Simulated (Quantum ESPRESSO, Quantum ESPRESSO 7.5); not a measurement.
# 2H-WSeTe, 1 layer against a metal electrode, stepped through the charge of the slab

Aim: how the results for 2H-WSeTe, 1 layer against a metal electrode change with the charge of the slab.

Program: Quantum ESPRESSO 7.5. Level of theory: plane-wave DFT, PBE, GBRV ultrasoft pseudopotentials (geometry by pw.x at PBE-D3(BJ), GBRV ultrasoft). Results are calculated unless marked as measured.

## Step 1: The structure

The cell holds 3 atoms: 1 Te, 1 W and 1 Se. Cell: a = 3.435 Å, b = 3.435 Å, c = 19.858 Å, α = 90.0°, β = 90.0°, γ = 120.0°. It derives from WSeTe. Vacuum lies along c.

Set-up: The slab is relaxed neutral under PBE-D3(BJ), then held. ESM with bc3: vacuum below and a metal electrode about 6 Å above the top atoms. Fermi-Dirac smearing of 0.004 Ry and a dense mesh. Charges are set per cell from the starting area.

Members 2, 3, 4.5, 6, 7 and 8 took the same steps and show in the table alone.

This sheet is a model structure: its symmetry is held, and its stability is not tested here.

## Step 2: Variable-cell relaxation of the reference

What the set-up leaves free in this member is relaxed.

ref.relax.in reads:

```
&control
  prefix = 'ref.relax'
  outdir = './out'
  pseudo_dir = './pseudo'
  nstep = 80
  forc_conv_thr = 0.0004
  calculation = 'vc-relax'
  etot_conv_thr = 1e-06
/
&system
  ibrav = 0
  nat = 3
  ntyp = 3
  ecutwfc = 50
  ecutrho = 250
  vdw_corr = 'grimme-d3'
  dftd3_version = 4
  occupations = 'smearing'
  smearing = 'fd'
  degauss = 0.004
/
&electrons
  conv_thr = 1e-09
  mixing_beta = 0.4
  electron_maxstep = 120
  mixing_mode = 'plain'
/
&ions
/
&cell
  cell_dofree = '2Dxy'
  press_conv_thr = 0.3
/
ATOMIC_SPECIES
  Te  127.6000  te_pbe_v1.uspp.F.UPF
  W   183.8400  w_pbe_v1.2.uspp.F.UPF
  Se  78.9710  se_pbe_v1.uspp.F.UPF
CELL_PARAMETERS angstrom
  3.43500000000000 0.00000000000000 0.00000000000000
  -1.71750000000000 2.97479726199955 0.00000000000000
  0.00000000000000 0.00000000000000 19.85754675610717
ATOMIC_POSITIONS crystal
  Te  0.333333333300 0.666666666700 0.402869503381
  W   0.000000000000 0.000000000000 0.506504318485
  Se  0.333333333300 0.666666666700 0.597130496619
K_POINTS automatic
  12 12 1 0 0 0
```

On the command line:

```bash
$ OMP_NUM_THREADS=1 mpirun -n 4 pw.x -nk 4 -in ref.relax.in > ref.relax.out
```

What it wrote:

```text
Program PWSCF v.7.5 starts
[citation notice left out]

     Parallel version (MPI & OpenMP), running on       4 processor cores
     Number of MPI processes:                 4
     Threads/MPI process:                     1

     MPI processes distributed on     1 nodes
[...]
Current dimensions of program PWSCF are:
     Max number of different atomic species (ntypx) = 10
     Max number of k-points (npk) =  40000
     Max angular momentum in pseudopotentials (lmaxx) =  4
     Message from routine setup:
     using ibrav=0 with symmetry is DISCOURAGED, use correct ibrav instead

     K-points division:     npool     =       4
     Subspace diagonalization in iterative solution of the eigenvalue problem:
     a serial algorithm will be used

     G-vector sticks info
     --------------------
     sticks:   dense  smooth     PW     G-vecs:    dense   smooth      PW
     Sum         733     583    163                91521    65599   10491

     Using Slab Decomposition

     bravais-lattice index     =            0
     lattice parameter (alat)  =       6.4912  a.u.
     unit-cell volume          =    1369.3243 (a.u.)^3
     number of atoms/cell      =            3
     number of atomic types    =            3
     number of electrons       =        26.00
     number of Kohn-Sham states=           17
     kinetic-energy cutoff     =      50.0000  Ry
     charge density cutoff     =     250.0000  Ry
     scf convergence threshold =      1.0E-09
     mixing beta               =       0.4000
     number of iterations used =            8  plain     mixing
     energy convergence thresh.=      1.0E-06
     force convergence thresh. =      4.0E-04
     press convergence thresh. =      3.0E-01
     Exchange-correlation= SLA  PW   PBE  PBE
                           (   1   4   3   4   0   0   0)
     nstep                     =           80

     celldm(1)=   6.491209  celldm(2)=   0.000000  celldm(3)=   0.000000
     celldm(4)=   0.000000  celldm(5)=   0.000000  celldm(6)=   0.000000

     crystal axes: (cart. coord. in units of alat)
               a(1) = (   1.000000   0.000000   0.000000 )
               a(2) = (  -0.500000   0.866025   0.000000 )
               a(3) = (   0.000000   0.000000   5.780945 )

     reciprocal axes: (cart. coord. in units 2 pi/alat)
               b(1) = (  1.000000  0.577350 -0.000000 )
               b(2) = (  0.000000  1.154701  0.000000 )
               b(3) = (  0.000000 -0.000000  0.172982 )

     PseudoPot. # 1 for Te read from file:
     ./pseudo/te_pbe_v1.uspp.F.UPF
     Pseudo is Ultrasoft + core correction, Zval =  6.0
     Generated by new atomic code, or converted to UPF format
     Using radial grid of  891 points,  5 beta functions with:
                l(1) =   0
                l(2) =   0
                l(3) =   1
                l(4) =   1
                l(5) =   2
     Q(r) pseudized with  6 coefficients,  rinner =    1.800   1.800   1.800
                                                       1.800   1.800

     PseudoPot. # 2 for W  read from file:
     ./pseudo/w_pbe_v1.2.uspp.F.UPF
     Pseudo is Ultrasoft + core correction, Zval = 14.0
     Generated by new atomic code, or converted to UPF format
     Using radial grid of  923 points,  8 beta functions with:
                l(1) =   0
                l(2) =   0
                l(3) =   0
                l(4) =   1
                l(5) =   1
                l(6) =   2
                l(7) =   2
                l(8) =   3
     Q(r) pseudized with  6 coefficients,  rinner =    1.350   1.350   1.350
                                                       1.350   1.350   1.350
                                                       1.350

     PseudoPot. # 3 for Se read from file:
     ./pseudo/se_pbe_v1.uspp.F.UPF
     Pseudo is Ultrasoft + core correction, Zval =  6.0
     Generated by new atomic code, or converted to UPF format
     Using radial grid of  877 points,  6 beta functions with:
                l(1) =   0
                l(2) =   0
                l(3) =   1
                l(4) =   1
                l(5) =   2
                l(6) =   2
     Q(r) pseudized with  8 coefficients,  rinner =    1.300   1.300   1.300
                                                       1.300   1.300

     atomic species   valence    mass     pseudopotential
     Te                6.00   127.60000     Te( 1.00)
     W                14.00   183.84000     W ( 1.00)
     Se                6.00    78.97100     Se( 1.00)

      6 Sym. Ops. (no inversion) found

   Cartesian axes

     site n.     atom                  positions (alat units)
         1        Te     tau(   1) = (  -0.0000000   0.5773503   2.3289665  )
         2        W      tau(   2) = (   0.0000000   0.0000000   2.9280737  )
         3        Se     tau(   3) = (  -0.0000000   0.5773503   3.4519787  )

     --------------------------------------------
     DFT-D3 Dispersion Correction (3-body terms):
     --------------------------------------------
       Reference C6 values for interpolation:

         atom   Coordination number   C6
         Se         0.000           427.35
         Se         0.990           427.57
         Se         1.981           421.05
         Te         0.000           851.07
         Te         0.981           850.20
         Te         1.964           837.16
         W          0.000          1628.72
         W          1.929          1086.81
         W         10.915           796.19

       Values used:

         atom   Coordination number  R0_AB[au]  C6      C8
         Te         4.816            3.676    837.16  84978.05
         W          7.584            3.766    796.19 128250.55
         Se         3.408            3.332    421.05  29958.36

         Molecular C6 ( Ry / a.u.^6 ) =      6028.73

     number of k points=    19  Fermi-Dirac smearing, width (Ry)=  0.0040
                       cart. coord. in units 2pi/alat
        k(    1) = (   0.0000000   0.0000000   0.0000000), wk =   0.0138889
        k(    2) = (   0.0000000   0.0962250   0.0000000), wk =   0.0833333
        k(    3) = (   0.0000000   0.1924501   0.0000000), wk =   0.0833333
        k(    4) = (   0.0000000   0.2886751   0.0000000), wk =   0.0833333
        k(    5) = (   0.0000000   0.3849002   0.0000000), wk =   0.0833333
        k(    6) = (   0.0000000   0.4811252   0.0000000), wk =   0.0833333
        k(    7) = (   0.0000000  -0.5773503   0.0000000), wk =   0.0416667
        k(    8) = (   0.0833333   0.1443376   0.0000000), wk =   0.0833333
[...]
estimated scf accuracy    <          6.8E-10 Ry
     smearing contrib. (-TS)   =      -0.00000008 Ry
     internal energy E=F+TS    =    -229.37366812 Ry

     The total energy is F=E-TS. E is the sum of the following terms:
     one-electron contribution =    -904.31154665 Ry
     hartree contribution      =     452.81032689 Ry
     xc contribution           =     -85.35059972 Ry
     ewald contribution        =     307.55541027 Ry
     DFT-D3 Dispersion         =      -0.07725890 Ry

     convergence has been achieved in   9 iterations

     negative rho (up, down):  6.890E-02 0.000E+00

     Forces acting on atoms (cartesian axes, Ry/au):

     atom    1 type  1   force =     0.00000000    0.00000000    0.04029818
     atom    2 type  2   force =    -0.00000000    0.00000000   -0.00372503
     atom    3 type  3   force =     0.00000000    0.00000000   -0.03657315

     Total force =     0.054547     Total SCF correction =     0.000047

     Computing stress (Cartesian axis) and pressure

     negative rho (up, down):  6.890E-02 0.000E+00
          total   stress  (Ry/bohr**3)                   (kbar)     P=      -16.93
  -0.00007129   0.00000000   0.00000000          -10.49        0.00        0.00
   0.00000000  -0.00007129  -0.00000000            0.00      -10.49       -0.00
   0.00000000  -0.00000000  -0.00020274            0.00       -0.00      -29.82

     Energy error            =      1.2E-02 Ry
     Gradient error          =      4.0E-02 Ry/Bohr
     Cell gradient error     =      1.0E+01 kbar

     number of scf cycles    =   3
     number of bfgs steps    =   2

     enthalpy           old  =    -229.3616810643 Ry
     enthalpy           new  =    -229.3736682071 Ry

     CASE: enthalpy          _new < enthalpy          _old

     new trust radius        =       0.1376435244 bohr
     new conv_thr            =       0.0000000010 Ry

     new unit-cell volume =   1323.57367 a.u.^3 (   196.13338 Ang^3 )
     density =      3.30537 g/cm^3

CELL_PARAMETERS (angstrom)
   3.377128965   0.000000000   0.000000000
  -1.688564482   2.924679475   0.000000000
   0.000000000   0.000000000  19.857546756

ATOMIC_POSITIONS (crystal)
Te               0.3333333333        0.6666666667        0.4112951828
W                0.0000000000        0.0000000000        0.5066875927
Se               0.3333333333        0.6666666667        0.5885215430

[...]
NEW-OLD atomic charge density approx. for the potential
     New effective cutoffs (rho, wfc):  258.57   51.71

     negative rho (up, down):  6.855E-02 0.000E+00

     total cpu time spent up to now is       73.6 secs

     per-process dynamical memory:   146.1 Mb

[...]
!    total energy              =    -229.37850454 Ry
[...]
Total force =     0.010166     Total SCF correction =     0.000049
[...]
number of bfgs steps    =   3
[...]
new trust radius        =       0.0229084558 bohr
[...]
!    total energy              =    -229.37875834 Ry
[...]
Total force =     0.003373     Total SCF correction =     0.000044
[...]
number of bfgs steps    =   4
[...]
new trust radius        =       0.0042519406 bohr
[...]
!    total energy              =    -229.37879898 Ry
[...]
Total force =     0.002792     Total SCF correction =     0.000011
[...]
number of bfgs steps    =   5
[...]
WARNING: bfgs curvature condition failed, Theta= 0.938
     new trust radius        =       0.0046771346 bohr
[...]
!    total energy              =    -229.37883731 Ry
[...]
Total force =     0.002453     Total SCF correction =     0.000017
[...]
number of bfgs steps    =   6
[...]
new trust radius        =       0.0070157020 bohr
[...]
!    total energy              =    -229.37888265 Ry
[...]
Total force =     0.001965     Total SCF correction =     0.000010
[...]
number of bfgs steps    =   7
[...]
new trust radius        =       0.0105235529 bohr
[...]
!    total energy              =    -229.37893094 Ry
[...]
Total force =     0.001185     Total SCF correction =     0.000005
[...]
number of bfgs steps    =   8
[...]
new trust radius        =       0.0136133520 bohr
[...]
!    total energy              =    -229.37895365 Ry
[...]
Total force =     0.000182     Total SCF correction =     0.000006
[...]
number of bfgs steps    =   9
[...]
new trust radius        =       0.0001283450 bohr
[...]
Self-consistent Calculation

     iteration #  1     ecut=    50.00 Ry     beta= 0.40
     Davidson diagonalization with overlap
     ethr =  1.00E-06,  avg # of iterations =  2.0

     Threshold (ethr) on eigenvalues was too large:
     Diagonalizing with lowered threshold

     Davidson diagonalization with overlap
     ethr =  5.05E-12,  avg # of iterations =  6.5

     negative rho (up, down):  6.774E-02 0.000E+00

     total cpu time spent up to now is      220.0 secs

     total energy              =    -229.37895367 Ry
     estimated scf accuracy    <          4.0E-09 Ry

[...]
iteration #  5     ecut=    50.00 Ry     beta= 0.40
[...]
negative rho (up, down):  6.774E-02 0.000E+00

[...]
End of self-consistent calculation

          k = 0.0000 0.0000 0.0000 (  8263 PWs)   bands (ev):

   -73.5833 -37.8197 -37.7127 -37.7127 -13.7135 -12.2689  -5.5381  -1.9714
    -1.7692  -1.7692  -0.3876  -0.3876   0.1157   3.3058   3.3058   4.0471
     4.0471

          k =-0.0000 0.0972 0.0000 (  8217 PWs)   bands (ev):

   -73.5829 -37.8177 -37.7234 -37.7152 -13.6234 -12.1929  -5.4126  -2.2479
    -1.8195  -1.7121  -0.5521  -0.5136   0.1240   3.0172   3.3468   3.4528
     3.9644

          k =-0.0000 0.1943 0.0000 (  8179 PWs)   bands (ev):

   -73.5818 -37.8121 -37.7527 -37.7222 -13.3699 -11.9658  -5.0594  -2.8592
    -2.1613  -1.6322  -0.9175  -0.7165  -0.0286   2.4619   2.9328   3.1550
     4.0592

          k =-0.0000 0.2915 0.0000 (  8167 PWs)   bands (ev):

   -73.5802 -37.8046 -37.7924 -37.7317 -13.0054 -11.5937  -4.5922  -3.6070
    -2.8683  -1.7696  -1.2970  -0.6481  -0.3987   2.0648   2.8039   3.1169
     4.3080

          k =-0.0000 0.3887 0.0000 (  8170 PWs)   bands (ev):

   -73.5787 -37.8320 -37.7969 -37.7412 -12.6190 -11.1063  -4.7328  -3.8906
    -3.6562  -2.0402  -1.5372  -0.6873  -0.3899   2.1309   2.5885   3.5196
     4.4810

          k =-0.0000 0.4858 0.0000 (  8168 PWs)   bands (ev):

   -73.5776 -37.8608 -37.7913 -37.7481 -12.3207 -10.6164  -5.4761  -4.3800
    -3.5375  -2.2470  -1.6296  -0.6503  -0.1925   2.4174   2.5612   3.7670
     4.5564

[...]
the Fermi energy is     1.0639 ev

!    total energy              =    -229.37895367 Ry
     estimated scf accuracy    <          8.0E-12 Ry
     smearing contrib. (-TS)   =      -0.00000002 Ry
     internal energy E=F+TS    =    -229.37895365 Ry

     The total energy is F=E-TS. E is the sum of the following terms:
     one-electron contribution =    -919.32087961 Ry
     hartree contribution      =     460.26978387 Ry
     xc contribution           =     -85.45301215 Ry
     ewald contribution        =     315.20366951 Ry
     DFT-D3 Dispersion         =      -0.07851527 Ry

     convergence has been achieved in   5 iterations

     negative rho (up, down):  6.774E-02 0.000E+00

     Forces acting on atoms (cartesian axes, Ry/au):

     atom    1 type  1   force =     0.00000000    0.00000000   -0.00002747
```

Elapsed: 4.4 min, on 4 MPI ranks of Arm Neoverse V1, shared host; peak memory 1.2 GiB.

The steps of the relaxation:

```
step  energy less that of the first step (eV)  largest force (eV/Å)  volume (Å³)
   1                                   0.0000                2.3529       202.91
   2                                  -0.2127                1.7243       200.91
   3                                  -0.3758                1.0361       198.75
   4                                  -0.4416                0.2129       196.13
   5                                  -0.4450                0.0704       196.83
   6                                  -0.4456                0.0520       197.06
   7                                  -0.4461                0.0482       197.31
   8                                  -0.4467                0.0404       197.69
   9                                  -0.4474                0.0249       198.26
  10                                  -0.4477                0.0038       199.00
  11                                  -0.4477                0.0014       199.00
  12                                  -0.4466                0.0012       199.00
```

```
cell as run  before  after  change
      a (Å)   3.435  3.402  -1.0 %
      b (Å)   3.435  3.402  -1.0 %
```

The atoms that moved most (Å, along periodic axes as changes of fractional coordinates times the final cell, across vacuum about the mean position):

```
atom     dx     dy      dz  length
 Se3  0.000  0.000  -0.169   0.169
 Te1  0.000  0.000   0.168   0.168
```

The relaxed structure:

```
CELL_PARAMETERS angstrom
3.40175 0.00000 0.00000
-1.70087 2.94600 0.00000
0.00000 0.00000 19.85755
ATOMIC_POSITIONS crystal
Te 0.33333 0.66667 0.41135
W 0.00000 0.00000 0.50655
Se 0.33333 0.66667 0.58860
```

 The last row is no step: it is a fresh SCF in the final cell with a new plane-wave basis, +1 meV from the row before.

Read from the output:

* free energy: -3120.8585 eV
* Fermi energy: 1.064 eV

(Part 1 of 3 ends here.)

[Logs are printed without paths, hosts, clocks, repeated set-up lines and the standing remarks that a program may print on its own settings, such as how far it seeks lower states.]

[Hosts, paths, dates, database ids (printed as entryN), source tags and the programs' standing remarks are cut or masked in the printed files.]

[Maps of the electrostatic potential energy from the unnamed code leave out the sawtooth potential of an applied field or a dipole correction, so their vacuum need not be flat; planar profiles and work functions include it.]
